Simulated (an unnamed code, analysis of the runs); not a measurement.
# Scatterers in a Pb-Sn chain started as a zigzag, part 3 of 3

Which defect blocks the current most, and in which spin?

unnamed code; DFT PBE, plane waves, PAW; relaxation of a chain's period (the session's first sound run).

So far, conductance of the junction (G₀): step 5 (transmission between the leads) 1.65.

## 6. Conductance and thermopower from T(E)

This step: Landauer integrals over the computed T(E), interpolated linearly between its energies (analysis of the runs above).

Conductance and thermopower are moments of T(E) over the thermal window; sliding the window along E stands for a gate that leaves T(E) rigid.

Numbers from this step:

- conductance at 300 K, interpolated from T(E): 1.648 G₀
- thermopower at 300 K: 1.700 μV/K
- Lorenz number over L0: 0.9916

T(E) held rigid; rough near sharp steps of T(E). The conductance at 300 K by shift of the leads' level:

```tsv
shift of the leads' level (eV)	conductance at 300 K (G₀)
-1.55	0.0131
-1.40	0.397
-1.25	0.764
-1.10	0.891
-0.95	0.856
-0.80	0.647
-0.65	1.28
-0.50	1.44
-0.35	1.56
-0.20	1.65
-0.05	1.66
0.15	1.55
0.30	1.40
0.45	1.24
0.60	1.08
0.75	0.189
0.90	0.665
1.05	0.832
1.20	0.891
1.35	1.18
1.50	1.67
1.65	1.73
```

T(E) held rigid; rough near sharp steps of T(E). Thermopower at 300 K against shift of the leads' level:

shift of the leads' level (eV), thermopower at 300 K (μV/K) and a bar from the least value:
```
    -1.55       -347 
    -1.45       -117 #################
    -1.35        -37 #######################
    -1.20         -9 #########################
    -1.10         -3 #########################
    -1.00          4 ##########################
    -0.90         21 ###########################
    -0.80        -46 ######################
    -0.65         -9 #########################
    -0.55         -5 #########################
    -0.45         -4 #########################
    -0.35         -3 #########################
    -0.25         -2 #########################
    -0.10          0 ##########################
     0.00          2 ##########################
     0.10          3 ##########################
     0.20          5 ##########################
     0.35          6 ##########################
     0.45          6 ##########################
     0.55          7 ##########################
     0.65         59 ##############################
     0.75         35 ############################
     0.90        -25 ########################
     1.00         -8 #########################
     1.10         -4 #########################
     1.20         -3 #########################
     1.30        -20 ########################
     1.45        -11 #########################
     1.55         -2 #########################
     1.65          0 ##########################
```

The two levels move by half the bias each and T(E) is held rigid. Table of current from the zero-bias T(E) by bias:

```tsv
bias (V)	current from the zero-bias T(E) (μA)
0.000	0
0.100	12.8
0.200	25.4
0.300	38.0
0.400	50.3
0.500	62.4
0.600	74.2
0.700	85.6
0.800	96.7
0.900	107
1.000	118
1.100	128
1.200	137
1.300	146
1.400	154
1.500	159
1.600	163
1.700	167
1.800	172
1.900	178
2.000	184
```

By hand, Mott's formula: S = −(π²k²T/3e) d ln T/dE, and π²k²T/3e = 7.33 μV/K × eV at 300 K. The computed T is 1.67 at -0.075 eV and 1.62 at +0.065 eV, so d ln T/dE ≈ -0.223 per eV and S ≈ 1.64 μV/K, against 1.70 from the integrals.

The thermopower is 1.70 μV/K. The Lorenz ratio is 0.99, where the Wiedemann-Franz law gives 1. Moving the level by up to 0.1 eV either way gives 0.017 to 3.3 μV/K.

## 7. A repeat with changed settings

This step: DFT PBE, plane waves, PAW; transmission of a junction in a chain; changed: output.transmission.reduced_basis = false, output.transmission.temperature = 600.0 (unnamed code).

The atoms of the transmission run (one Pb replaced by Sb) are kept and the input is varied, to see whether the result depends on it.

Contents of input.yaml:

```yaml
crystal:
  lattice:
    - [9.0, 0.0, 0.0]
    - [0.0, 7.5, 0.0]
    - [0.0, 0.0, 33.3106348881]
  atoms:
    - { symbol: Pb, position: [0.414691956, 0.5, 1.0e-10] }
    - { symbol: Sn, position: [0.585308044, 0.5, 0.0714285711] }
    - { symbol: Pb, position: [0.414691956, 0.5, 0.1428571431] }
    - { symbol: Sn, position: [0.585308044, 0.5, 0.2142857141] }
    - { symbol: Pb, position: [0.414691956, 0.5, 0.2857142861] }
    - { symbol: Sn, position: [0.585308044, 0.5, 0.3571428571] }
    - { symbol: Sb, position: [0.4069298738, 0.5, 0.4249748354] }
    - { symbol: Sn, position: [0.5727856185, 0.5, 0.4941478429] }
    - { symbol: Pb, position: [0.414691956, 0.5, 0.5714285711] }
    - { symbol: Sn, position: [0.585308044, 0.5, 0.6428571431] }
    - { symbol: Pb, position: [0.414691956, 0.5, 0.7142857141] }
    - { symbol: Sn, position: [0.585308044, 0.5, 0.7857142861] }
    - { symbol: Pb, position: [0.414691956, 0.5, 0.8571428571] }
    - { symbol: Sn, position: [0.585308044, 0.5, 0.9285714286] }
kpoints:
  mp_grid: { grid: [1, 1, 4] }
scf:
  occupations: { method: fermi_dirac, width: 0.05 }
hamiltonian:
  xc: pbe
output:
  transmission:
    e_range: [-2, 2]
    de: 0.035
    kmesh: [1, 1]
    reduced_basis: false
    leads: [[12, 0]]
    temperature: 600.0
  dos: { projected: true, e_range: [-4, 3] }
  write_potential: true
  write_density: true
  volumetric_format: npy
```

Launch:

```bash
$ dft run input.yaml --threads 4 --pin off --max-ram 8192MiB --backend cpu --events-out ev --progress --plain --runs-dir out
```

Numbers of over 12 decimals in the logs are rounded to 6 here.

Output:

```text
[...]
Crystal: 14 atoms, lattice volume = 2248.468 Å³
Basis set: ecut = 420 eV, 43941 PW (Γ)
Bands: 119, of which v1, the nominal top of the filled ones, is band 99 counted from 1 (98 counted from 0)
Symmetry: 2 space group operations
[...]
k-points: 3 of 4 (time reversal used)
[...]
SCF iter   1: F=—  HF=-120077.821567 eV  |F-HF|=—  |Δ(HF+E_count)|=         —  Δρ=1.62e-3  dr2=4.66e-1  ethr=1.77e-3  ⟨swp⟩=8.0  Hψ=1451  notcnv=0
[...]
SCF iter   8: F=-120077.792279 eV  HF=-120077.792279 eV  |F-HF|=6.48e-9  |Δ(HF+E_count)|=   8.33e-8  Δρ=7.89e-7  dr2=2.96e-8  ethr=5.08e-11  ⟨swp⟩=12.3  Hψ=1424  notcnv=0
SCF 1 converged in 8 iterations: F = -120077.792279 eV  dr2 = 2.96e-8
[...]
transmission: 6 of 42 steps passed
transmission: 10 of 42 steps passed
[...]
transmission: 42 of 42 steps passed
[...]
SCF converged after 8 iterations
Free energy (F): -120077.792279 eV
[...]
Internal energy: -120077.694827 eV  (E = F + TS)
E sigma→0 (E₀):  -120077.743553 eV
Entropy (-TS):   -0.097452 eV (-6.961 meV/atom)
Fermi energy:    -1.446397 eV
[...]
--- Band table (eV) ---
  k-point 0: bands = [... 95 lower, -1.9177, -1.8420, -1.7382, -1.2730, -1.2254, -1.1407, -1.1192, -0.7711, ... 16 higher]
  k-point 1: bands = [... 95 lower, -1.9084, -1.7609, -1.6537, -1.3874, -1.3475, -1.0533, -0.9845, -0.7945, ... 16 higher]
  k-point 2: bands = [... 95 lower, -1.9628, -1.6101, -1.5532, -1.5289, -1.4628, -0.9890, -0.8257, -0.8141, ... 16 higher]
--- Transmission ---
  basis      : 595 plane waves across, 42 finite elements along
  points     : 1, standing for a mesh of 1 x 1
[...]
filled         : 10.6 meV over the level at which it is neutral
    channels       : 2.000000e0 a spin
[...]
junction   : crystal 0 to crystal 0, -0.49 to 28.06 Å
    transmission   : 1.654544e0 a spin
    conductance    : 1.8790e14 S/m² at 600 K (1.8790e14 on every other energy)
[...]
resistance     : 9.6611e-4 Ω µm² beyond half of each lead's own
```

Wall time 3.9 min (4 threads of Intel Xeon 6975P-C (Granite Rapids), shared host); peak memory 5.2 GiB; 15 min of CPU time.

This step gave:

```yaml
conductance_of_the_junction: 1.637 G₀
```

Table of transmission, one spin by energy, zero at the Fermi level:

```tsv
energy (eV)	transmission, one spin
-2.000	0
-1.790	0
-1.615	0
-1.405	0.399
-1.195	0.840
-1.055	0.907
-0.985	0.896
-0.810	0.0254
-0.600	1.35
-0.390	1.53
-0.215	1.65
-0.110	1.67
-0.005	1.65
0.205	1.50
0.415	1.27
0.590	1.13
0.800	0.228
1.010	0.811
1.185	0.888
1.395	1.48
1.605	1.73
1.815	1.67
```

The open channels of the lead, one spin by energy, zero at the Fermi level:

```tsv
energy (eV)	open channels of the lead, one spin
-1.615	0
-1.405	2
-1.195	2
-0.985	2
-0.810	1
-0.600	2
-0.390	2
-0.215	2
-0.005	2
0.205	2
0.415	2
0.590	2
0.800	2
1.010	1
1.185	1
1.395	2
1.605	2
1.815	2
```

It took 3.9 min against 53 s for the run it varies, and the conductance is 1.64 G₀ against 1.65 G₀.

The two runs compared:

```tsv
quantity	this run	the run it varies	difference
transmission at the energy nearest the Fermi level, one spin	1.6545	1.6545	-5.4e-7
conductance of the junction (G₀)	1.6370	1.6486	-0.0117
```

## 8. Results

```
conductance of the perfect wire    : 2.00 G₀
conductance, one Pb replaced by Sb : 1.65 G₀
thermopower, one Pb replaced by Sb : 1.70 μV/K
```

What this shows: Summed over the computed window, 64 % of the lead's open channels pass the defect; the conductance at 300 K is 1.65 G₀. With one Pb replaced by Sb, 82 % of the conductance of that run's own lead (2.00 G₀) is left. Transport is coherent and elastic here: the atoms are frozen, so scattering by vibrations plays no part. The free region is short: held atoms still bear up to 0.5 eV/Å after a relaxation, and in that cell it isn't centred on the defect. Spin-orbit coupling is left out, which matters for the bands of heavy atoms. In 2 runs the program finds the step of the lead's Hamiltonian too large, so longer leads may change the transmission. A cell with an odd number of electrons ran without spin; a level of the scatterer near the Fermi level could split if spin were allowed.

[Logs are printed without paths, hosts, clocks, repeated set-up lines and the standing remarks that a program may print on its own settings, such as how far it seeks lower states.]

[Hosts, paths, dates, database ids (printed as entryN), source tags and the programs' standing remarks are cut or masked in the printed files.]
